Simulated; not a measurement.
# Is Li2Nb in the C11b ordering a stable metal?, part 3 of 3

Question: is the lattice of Li2Nb in the C11b ordering stable, and if so, what are its coupling constant and resistivity?

DFT PBE, scalar-relativistic, plane waves, PAW.

So far, lowest on path (cm⁻¹): step 5 (lattice stability: q 2×2×2, k 6×6×6) -220. The relaxed cell has a = 2.663, c = 15.002 Å (conventional setting).

The structure was built from a prototype and need not be the compound's stable phase.

## Step 6: Phonons by linear response: q 3×3×3, k 9×9×9

An imaginary mode on so few k-points may come from the sampling, so the phonons are repeated with another q and k mesh.

Input file input.yaml:

```yaml
crystal:
  lattice:
    - [2.6627767542, 0.0, -1.2943e-06]
    - [0.0, 2.6627767542, -1.2943e-06]
    - [1.3313920229, 1.3313920229, 7.5008170077]
  atoms:
    - { symbol: Nb, position: [0.0, 0.0, 0.0] }
    - { symbol: Li, position: [0.6633039286, 0.6633039286, 0.6733921428] }
    - { symbol: Li, position: [0.3366960714, 0.3366960714, 0.3266078572] }
kpoints:
  mp_grid: { grid: [9, 9, 9] }
hamiltonian:
  xc: pbe
scf:
  occupations: { method: methfessel_paxton, width: 0.2 }
output:
  eigenvalues: true
phonons:
  method: dfpt
  qmesh: [3, 3, 3]
  temperatures: { t_max: 1000, t_step: 50 }
  qpath:
    path:
      - [[0.0, 0.0, 0.0], [0.5, 0.5, 0.5], [0.5, 0.5, 0.75], [0.5, 0.0, 0.5], [0.0, 0.0, 0.0], [0.0, 0.0, 0.5], [0.48424704, 0.0, 0.74212352]]
      - [[0.51575296, 0.0, 0.25787648], [0.0, 0.0, 0.0]]
      - [[0.5, 0.5, 0.5], [0.51575296, 0.48424704, 0.5]]
      - [[0.48424704, 0.48424704, 0.98424704], [0.0, 0.0, 0.5]]
    npoints: 10
```

On the command line:

```sh
> dft run input.yaml --threads 4 --pin off --max-ram 8192MiB --backend cpu --events-out ev --progress --plain --runs-dir out
```

Numbers of over 12 decimals in the logs are rounded to 6 here.

What it wrote:

```text
[...]
Crystal: 3 atoms, lattice volume = 53.184 Å³
Basis set: ecut = 420 eV, 1029 PW (Γ), exchange–correlation on 36×36×108 points (8 copies of the dense FFT grid, shifted against one another)
Bands: 14, of which v1, the nominal top of the filled ones, is band 10 counted from 1 (9 counted from 0)
Symmetry: 16 space group operations
k-points: 205 of 729 (irreducible under 4 space group operations)
[...]
SCF iter   1: F=—  HF=-4960.741158 eV  |F-HF|=—  |Δ(HF+E_count)|=         —  Δρ=6.09e-3  dr2=1.25e-2  ethr=1.77e-3  ⟨swp⟩=4.7  Hψ=14024  notcnv=0
[...]
SCF iter   9: F=-4960.738660 eV  HF=-4960.738660 eV  |F-HF|=4.55e-12  |Δ(HF+E_count)|=  3.55e-11  S|Δr|=    0.00e0  Δρ=5.15e-8  dr2=6.00e-13  ethr=1.00e-12  ⟨swp⟩=4.0  Hψ=13189  notcnv=0
SCF 1 converged in 9 iterations: F = -4960.738660 eV  dr2 = 6.00e-13
[...]
SCF converged after 9 iterations
[...]
Free energy (F): -4960.738660 eV
[...]
Internal energy: -4960.734858 eV  (E = F + TS)
E sigma→0 (E₀):  -4960.737709 eV
Entropy (-TS):   -0.003802 eV (-1.267 meV/atom)
Fermi energy:    6.857967 eV
[...]
--- Band table (eV; the first three rows and the last of 205) ---
  k-point 0: bands = [... 6 lower, 2.1058, 4.0722, 4.2270, 5.4640, 6.1119, 10.4254, 10.4254, 12.4177]
  k-point 1: bands = [... 6 lower, 2.1147, 4.0565, 4.2270, 5.3555, 6.2590, 10.4256, 10.4256, 12.4177]
  k-point 2: bands = [... 6 lower, 2.1379, 4.0135, 4.2270, 5.1811, 6.5369, 10.4260, 10.4260, 12.3645]
  k-point 204: bands = [... 6 lower, 3.2012, 6.0041, 6.2034, 8.8277, 10.6686, 10.6921, 11.6792, 13.5397]
[...]
ASR residual: 2.578e-5 → 0.000e0 eV/Å²; symmetrization residual: 1.420e-6 eV/Å²
[...]
ASR residual per site (eV/Å²): 2.58e-5 2.00e-5 2.00e-5
  Γ frequencies (cm⁻¹): 0.00 0.00 0.00 167.45 167.45 176.17 176.17 270.94 320.27
--- Phonons (arbitrary-q DFPT): 10 irreducible q on the 3×3×3 mesh ---
[...]
interpolated dispersion: 94 rows × 9 modes
[...]
```

It took 5.4 min on 4 threads of Intel Xeon Platinum 8375C at 2.90GHz (Ice Lake), shared host; peak memory 1.5 GiB; 21 min of CPU time.

Numbers from this step:

* share of imaginary modes in the plain interpolation between solved wavevectors: 0.1438
* highest frequency, solved or plainly interpolated: 407.6 cm⁻¹

Solved on the 3×3×3 mesh alone; all other wavevectors are interpolated. The phonon branches at the labelled points (cm⁻¹):

| point | branch 1 | branch 2 | branch 3 | branch 4 | branch 5 | branch 6 | branch 7 | branch 8 | branch 9 |
| --- | --- | --- | --- | --- | --- | --- | --- | --- | --- |
| Γ | 0 | 0 | 0 | 168 | 168 | 176 | 176 | 271 | 320 |
| halfway | -83 | 79 | 130 | 255 | 257 | 284 | 305 | 306 | 337 |
| X | 63 | 64 | 71 | 252 | 270 | 393 | 400 | 402 | 408 |
| halfway | 63 | 64 | 70 | 252 | 271 | 394 | 398 | 403 | 407 |
| P | 64 | 64 | 68 | 251 | 272 | 396 | 396 | 405 | 405 |
| halfway | -45 | 44 | 109 | 267 | 270 | 292 | 294 | 394 | 401 |
| N | -90 | -29 | 87 | 99 | 140 | 278 | 282 | 390 | 399 |
| halfway | -73 | 54 | 106 | 134 | 147 | 258 | 286 | 313 | 317 |
| Γ | 0 | 0 | 0 | 168 | 168 | 176 | 176 | 271 | 320 |
| halfway | 19 | 19 | 35 | 159 | 159 | 184 | 184 | 264 | 323 |
| M | 28 | 28 | 51 | 153 | 153 | 188 | 188 | 256 | 326 |
| halfway | -68 | -62 | 108 | 128 | 155 | 259 | 282 | 317 | 318 |
| S | -90 | -36 | 88 | 99 | 140 | 279 | 282 | 389 | 400 |
| jump to S0 | -90 | -36 | 88 | 99 | 140 | 279 | 282 | 389 | 400 |
| halfway | -75 | 67 | 106 | 134 | 143 | 258 | 289 | 313 | 320 |
| Γ | 0 | 0 | 0 | 168 | 168 | 176 | 176 | 271 | 320 |
| jump to X | 63 | 64 | 71 | 252 | 270 | 393 | 400 | 402 | 408 |
| halfway | 63 | 64 | 71 | 252 | 270 | 393 | 399 | 402 | 408 |
| R | 63 | 64 | 71 | 252 | 270 | 392 | 399 | 401 | 407 |
| jump to G | 63 | 64 | 71 | 252 | 270 | 392 | 399 | 401 | 407 |
| halfway | -87 | -82 | 128 | 248 | 248 | 283 | 295 | 310 | 333 |
| M | 28 | 28 | 51 | 153 | 153 | 188 | 188 | 256 | 326 |

The phonon branches as a text plot (rows in cm⁻¹; labels by their first letter):

```
    397 |        *************               ***      ***
    376 |       **    *      **             **  *      ***
    356 |      **      *       *           *    **      ***
    335 |     **               *      **    *    *       ***   **
    314 |*******                ******  ****      ****    *****
    294 |    **         *    ****           ** *****     * **
    273 |***** ****************  *****    * ****    ***** **
    252 |   ***** ****** *     ***    ******    ****  ***********
    231 |   *                                               ***
    211 |  ***                    *     **          *       **
    190 | ***             *       ** ****           **       ****
    169 |***                      **** * *          **        **
    148 |                  ***  **    ****** ***  **            *
    128 |    ***         ***  ***         ***   ***       ***
    107 |   *   *       *   *****         * *******      *   *
     86 |  *  ****     *    **   *       *    **   *   **     *
     66 |   **    ******                *       ***** **
     45 | **      *   ***      ****   **               *       **
     24 | *      *       **   *   ** ****      *    **  *      **
      3 |*                          *
    -17 | *                * *     *    *            *
    -38 |  *            *   *     *      *    *     *   *     *
    -59 |   *   *        *       *        ****     *     *   *
    -80 |    ***          *******          ********       ****
         Γ         X P      N       Γ  M     S|S     R|G        M
```

Lowest modes at the softest wavevector of the mesh. The modes at q = (-0.333, 0.000, 0.000) (shares of kinetic energy by element, %) (negative means imaginary):

| mode | frequency (cm⁻¹) | Nb % | Li % |
| --- | --- | --- | --- |
| 1 | -85.2 | 90 | 10 |
| 2 | 44.3 | 98 | 2 |
| 3 | 113.7 | 7 | 93 |
| 4 | 123.8 | 99 | 1 |
| 5 | 126.6 | 3 | 97 |
| 6 | 260.7 | 1 | 99 |

Displacements in mode 1 (-85.2 cm⁻¹), the largest set to 1, in the home cell (x, y, z of the real part, then of the imaginary part):
```
Nb1  0.00  0.77  0.00  0.00  0.63  0.00
Li2  0.00  0.79  0.00  0.00 -0.35  0.00
Li3  0.00  0.82  0.00  0.00 -0.26  0.00
```

Displacements in mode 4 (123.8 cm⁻¹), the largest set to 1, in the home cell (x, y, z of the real part, then of the imaginary part):
```
Nb1  1.00  0.00 -0.10 -0.04  0.00  0.00
Li2  0.02  0.00 -0.19 -0.02  0.00 -0.08
Li3  0.00  0.00  0.18 -0.02  0.00  0.11
```

The modes has structure finer than the step of the table below, so its rows give means over 10 cm⁻¹, whole bins alone (the curve runs from -100 to 429 cm⁻¹). Peaks (cm⁻¹: height): Li 189.6: 0.0211, 259.5: 0.0646, 316.1: 0.0413, 342.7: 0.0222, 396.0: 0.0383; Nb -80.1: 0.0357, 66.4: 0.0166, 126.4: 0.0330.

Phonopy on the run's constants, 21x21x7 mesh, Gaussian sigma 3.8 cm⁻¹. Table of modes by wavenumber; means over each step; values in 1/cm⁻¹/cell:

| wavenumber (cm⁻¹) | Li | Nb |
| --- | --- | --- |
| -90 | 3.3e-4 | 0.0136 |
| -80 | 8.5e-4 | 0.0317 |
| -70 | 8.8e-4 | 0.0220 |
| -60 | 8.0e-4 | 0.0163 |
| -50 | 5.9e-4 | 0.0126 |
| -40 | 4.7e-4 | 0.00914 |
| -30 | 4.0e-4 | 0.00999 |
| -20 | 2.6e-4 | 0.00636 |
| -10 | 1.2e-4 | 0.00220 |
| 0 | 5.7e-5 | 1.0e-3 |
| 10 | 1.7e-4 | 0.00291 |
| 20 | 2.9e-4 | 0.00668 |
| 30 | 3.6e-4 | 0.00873 |
| 40 | 4.9e-4 | 0.0110 |
| 50 | 4.2e-4 | 0.0131 |
| 60 | 4.2e-4 | 0.0154 |
| 70 | 3.2e-4 | 0.0143 |
| 80 | 4.0e-4 | 0.00850 |
| 90 | 0.00137 | 0.00717 |
| 100 | 0.00345 | 0.00923 |
| 110 | 0.00629 | 0.0135 |
| 120 | 0.00666 | 0.0237 |
| 130 | 0.00572 | 0.0250 |
| 140 | 0.00741 | 0.00692 |
| 150 | 0.0131 | 0.00106 |
| 160 | 0.0129 | 7.3e-4 |
| 170 | 0.0114 | 6.7e-4 |
| 180 | 0.0106 | 4.8e-4 |
| 190 | 0.0184 | 6.3e-4 |
| 200 | 0.00939 | 2.7e-4 |
| 210 | 0.00888 | 1.7e-4 |
| 220 | 0.0113 | 2.7e-4 |
| 230 | 0.00832 | 1.4e-4 |
| 240 | 0.0129 | 1.1e-4 |
| 250 | 0.0325 | 3.4e-4 |
| 260 | 0.0565 | 9.8e-4 |
| 270 | 0.0397 | 5.8e-4 |
| 280 | 0.0373 | 4.1e-4 |
| 290 | 0.0276 | 2.2e-4 |
| 300 | 0.0222 | 3.0e-4 |
| 310 | 0.0266 | 2.2e-4 |
| 320 | 0.0328 | 2.9e-4 |
| 330 | 0.00871 | 8.5e-5 |
| 340 | 0.0170 | 5.6e-5 |
| 350 | 0.0146 | 2.2e-5 |
| 360 | 0.0142 | 5.1e-5 |
| 370 | 0.0206 | 4.1e-5 |
| 380 | 0.0232 | 6.5e-5 |
| 390 | 0.0355 | 8.3e-5 |
| 400 | 0.0302 | 3.1e-5 |
| 410 | 0.00504 | 2.7e-6 |
| 420 | 4.4e-5 | 0 |

No LO-TO term; unit eigenvectors of the mass-weighted matrix. The modes at Γ (shares of kinetic energy by element, %):

| mode | frequency (cm⁻¹) | symmetry | Nb % | Li % |
| --- | --- | --- | --- | --- |
| 1 | 0.0 | unnamed | 87 | 13 |
| 2 | 0.0 | unnamed | 87 | 13 |
| 3 | 0.0 | unnamed | 87 | 13 |
| 4 | 167.5 | Eu | 13 | 87 |
| 5 | 167.5 | Eu | 13 | 87 |
| 6 | 176.2 | Eg | 0 | 100 |
| 7 | 176.2 | Eg | 0 | 100 |
| 8 | 270.9 | A2u | 13 | 87 |
| 9 | 320.3 | A1g | 0 | 100 |

Displacements in mode 5 (167.5 cm⁻¹), the largest set to 1:
```
Nb1  0.13 -0.15  0.00
Li2 -0.89  1.00  0.00
Li3 -0.89  1.00  0.00
```

Displacements in mode 9 (320.3 cm⁻¹), the largest set to 1:
```
Nb1  0.00  0.00  0.00
Li2  0.00  0.00 -1.00
Li3  0.00  0.00  1.00
```

Among the solved wavevectors the lowest mode, translations apart, is -85.2 cm⁻¹, imaginary.

## Step 7: Results

```
phonon run of the rows without a label of their own : PBE, q 3×3×3, k 9×9×9
softest mode on the q mesh                          : -85.2 cm⁻¹ at q = (-0.333, 0, 0)
highest frequency, solved or plainly interpolated   : 408 cm⁻¹
```

**Reading.** The lattice is dynamically unstable at this level: a mode at q = (-0.333, 0, 0) is imaginary, 85.2i cm⁻¹, so no harmonic coupling constant or resistivity is defined for this structure. These meshes are coarse, and single modes of a metal can move by tens of cm⁻¹ with the k mesh. The coarser mesh found an imaginary mode at another wavevector, which this mesh lacks. The structure was built by hand as an ordered model, and its stability against other phases was not tested.

[Logs are printed without paths, hosts, clocks, repeated set-up lines and the standing remarks that a program may print on its own settings, such as how far it seeks lower states.]

[Hosts, paths, dates, database ids (printed as entryN), source tags and the programs' standing remarks are cut or masked in the printed files.]
